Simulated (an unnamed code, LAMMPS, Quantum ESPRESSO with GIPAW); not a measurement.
# What 29Si, 17O and 1H NMR sees in a model amorphous silica with Si-H groups

The model is an amorphous silica with Si-H groups of 47 atoms, Si15H4O28, relaxed by DFT.

```csv
atom,surroundings,further,mean bond (Å),bridge angle (°)
Si1,HSiO3,next 3 Si,1.640,132
Si2,Q4,next 4 Si,1.634,142
Si3,Q4,next 4 Si,1.627,139
Si4,Q4,next 4 Si,1.622,141
Si5,Q4,next 4 Si,1.624,143
Si6,HSiO3,next 3 Si,1.643,130
Si7,Q4,next 4 Si,1.630,156
Si8,Q4,next 4 Si,1.632,133
Si9,Q4,next 4 Si,1.624,142
Si10,Q4,next 4 Si,1.631,145
Si11,HSiO3,next 3 Si,1.649,135
Si12,Q4,next 4 Si,1.622,145
Si13,HSiO3,next 3 Si,1.638,137
Si14,Q4,next 4 Si,1.638,145
Si15,Q4,next 4 Si,1.632,139
H16,H on Si,-,-,-
H17,H on Si,-,-,-
H18,H on Si,-,-,-
H19,H on Si,-,-,-
O20,bridging Si-O-Si,-,1.632,174
O21,bridging Si-O-Si,-,1.640,120
O22,bridging Si-O-Si,-,1.638,133
O23,bridging Si-O-Si,-,1.660,132
O24,bridging Si-O-Si,-,1.632,135
O25,bridging Si-O-Si,-,1.626,140
O26,bridging Si-O-Si,-,1.644,124
O27,bridging Si-O-Si,-,1.615,161
O28,bridging Si-O-Si,-,1.638,139
O29,bridging Si-O-Si,-,1.638,131
O30,bridging Si-O-Si,-,1.616,146
O31,bridging Si-O-Si,-,1.638,133
O32,bridging Si-O-Si,-,1.609,159
O33,bridging Si-O-Si,-,1.634,136
O34,bridging Si-O-Si,-,1.641,126
O35,bridging Si-O-Si,-,1.620,157
O36,bridging Si-O-Si,-,1.623,149
O37,bridging Si-O-Si,-,1.623,152
O38,bridging Si-O-Si,-,1.625,177
O39,bridging Si-O-Si,-,1.633,138
O40,bridging Si-O-Si,-,1.622,139
O41,bridging Si-O-Si,-,1.643,139
O42,bridging Si-O-Si,-,1.634,136
O43,bridging Si-O-Si,-,1.646,124
O44,bridging Si-O-Si,-,1.619,145
O45,bridging Si-O-Si,-,1.630,134
O46,bridging Si-O-Si,-,1.625,130
O47,bridging Si-O-Si,-,1.640,132
```

Estimate the calculated NMR parameters of the sites listed (PBE; shieldings by GIPAW, field gradients by a separate PAW run).

Shifts follow from reference lines fitted to measured solids with this functional and these files. 17O: δ = (263.5 − σ) / 1.182, zero at liquid water, fitted to 7 measured sites in Al2O3, Li2SO4·H2O, MgO, Na2Si2O5 and SiO2, with a scatter of 5.0 ppm (standard error over the points kept). Those crystals were relaxed in atoms and cell by the unnamed code on the PAW set used for this model (soft_1). The σ that goes into the line is σ_iso plus the shape term of a spherical sample, 6.8 ppm here. No line is used for 1H: its fit to 5 measured sites scatters by 1.0 ppm, over our bar.

σ_iso holds no macroscopic shape term. C_Q is for 17O and 2H.

```csv
atom,σ_iso (ppm),span (ppm),δ_iso (ppm),C_Q (MHz),η_Q
Si1,392.2,32.5,-,-,-
Si2,431.2,7.4,-,-,-
Si3,428.6,21.9,-,-,-
Si4,430.5,22.9,-,-,-
Si5,430.4,19.6,-,-,-
Si6,389.7,42.8,-,-,-
Si7,441.5,21.7,-,-,-
Si8,420.5,19.3,-,-,-
Si9,430.7,14.3,-,-,-
Si10,430.3,32.3,-,-,-
Si11,392.1,14.8,-,-,-
Si12,433.7,32.7,-,-,-
Si13,395.7,23.3,-,-,-
Si14,435.0,38.9,-,-,-
Si15,427.1,19.2,-,-,-
H16,18.68,4.1,-,0.096,0.02
H17,18.63,4.6,-,0.097,0.01
H18,18.15,3.7,-,0.096,0.05
H19,18.67,4.5,-,0.095,0.00
O20,208.0,-,41.2,-7.04,0.10
O21,196.4,-,51.0,-5.47,0.76
O22,181.4,-,63.7,-5.74,0.35
O23,175.5,-,68.7,-6.29,0.36
O24,197.4,-,50.2,-5.84,0.34
O25,206.2,-,42.7,-6.02,0.28
O26,195.8,-,51.5,-5.34,0.46
O27,211.9,-,37.9,-6.56,0.04
O28,184.1,-,61.4,-6.23,0.43
O29,192.0,-,54.8,-5.68,0.37
O30,213.1,-,36.9,-6.12,0.15
O31,189.8,-,56.6,-6.02,0.36
O32,195.4,-,51.8,-6.26,0.04
O33,189.6,-,56.7,-6.12,0.09
O34,181.3,-,63.8,-5.38,0.42
O35,208.6,-,40.7,-6.53,0.15
O36,197.9,-,49.7,-6.13,0.26
O37,192.7,-,54.2,-6.24,0.16
O38,205.9,-,43.0,-7.09,0.04
O39,205.9,-,43.0,-6.07,0.32
O40,196.4,-,51.0,-5.79,0.28
O41,194.3,-,52.8,-6.38,0.26
O42,164.2,-,78.3,-5.31,0.22
O43,186.3,-,59.5,-5.47,0.45
O44,208.7,-,40.6,-6.11,0.33
O45,174.5,-,69.6,-5.26,0.35
O46,200.9,-,47.2,-5.39,0.36
O47,203.7,-,44.8,-5.98,0.35
```

Over the 11 sites of class Q4, σ_iso rises with the mean bridging angle, by 0.91 ppm for each degree (correlation +0.97). A cell this small, quenched at 20 K/ps, samples local units but gives no reliable shares of them. The Si-H groups were made from Si-F groups after the quench, so their surroundings are those of a fluorinated melt. In tests on four oxide crystals this set-up gave field gradients 4 to 9 % above those of a second PAW code at oxygen, and 6 % below at Al in corundum. Shieldings of H without the shape term lie 6.8 ppm below those of a spherical sample. Hydrogen's values are less sure: it is a fixed classical nucleus here, and the bulk susceptibility matters on its narrow scale. The response used a single k-point, (¼, ¼, ¼). In tests on three oxide cells of about 25 atoms that left errors of 1 to 3.5 ppm on Si and Al, under 1 ppm on B, Li and H and 5 to 12 ppm on O (r.m.s., against a shifted 2×2×2 mesh); other nuclei were not tested. Spans missed by up to 10 ppm on Si and Al and by tens of ppm on O, so none are given for anions.

Wall times in the study that this comes from, which may hold more runs than are used here (PBE, Si15H4O28, 47 atoms), on shared hosts:

| program | run | k-mesh | cutoff | hardware | wall time |
| --- | --- | --- | --- | --- | --- |
| unnamed code | SCF and fields at the nuclei | 2×2×2 | 420 eV | 5 threads of Intel Xeon at 2.30GHz | 45 s |

Each time is that of one step. Some steps read the files of earlier runs, which need not all be listed here.

[Logs are printed without paths, hosts, clocks, repeated set-up lines and the standing remarks that a program may print on its own settings, such as how far it seeks lower states.]

[Hosts, paths, dates, database ids (printed as entryN), source tags and the programs' standing remarks are cut or masked in the printed files.]

[Where a shifted k mesh is named, it is that of the shielding runs; field gradients and relaxations by the unnamed code can have run on the unshifted mesh.]

[This study's Quantum ESPRESSO runs used a patched development version (8.0dev).]
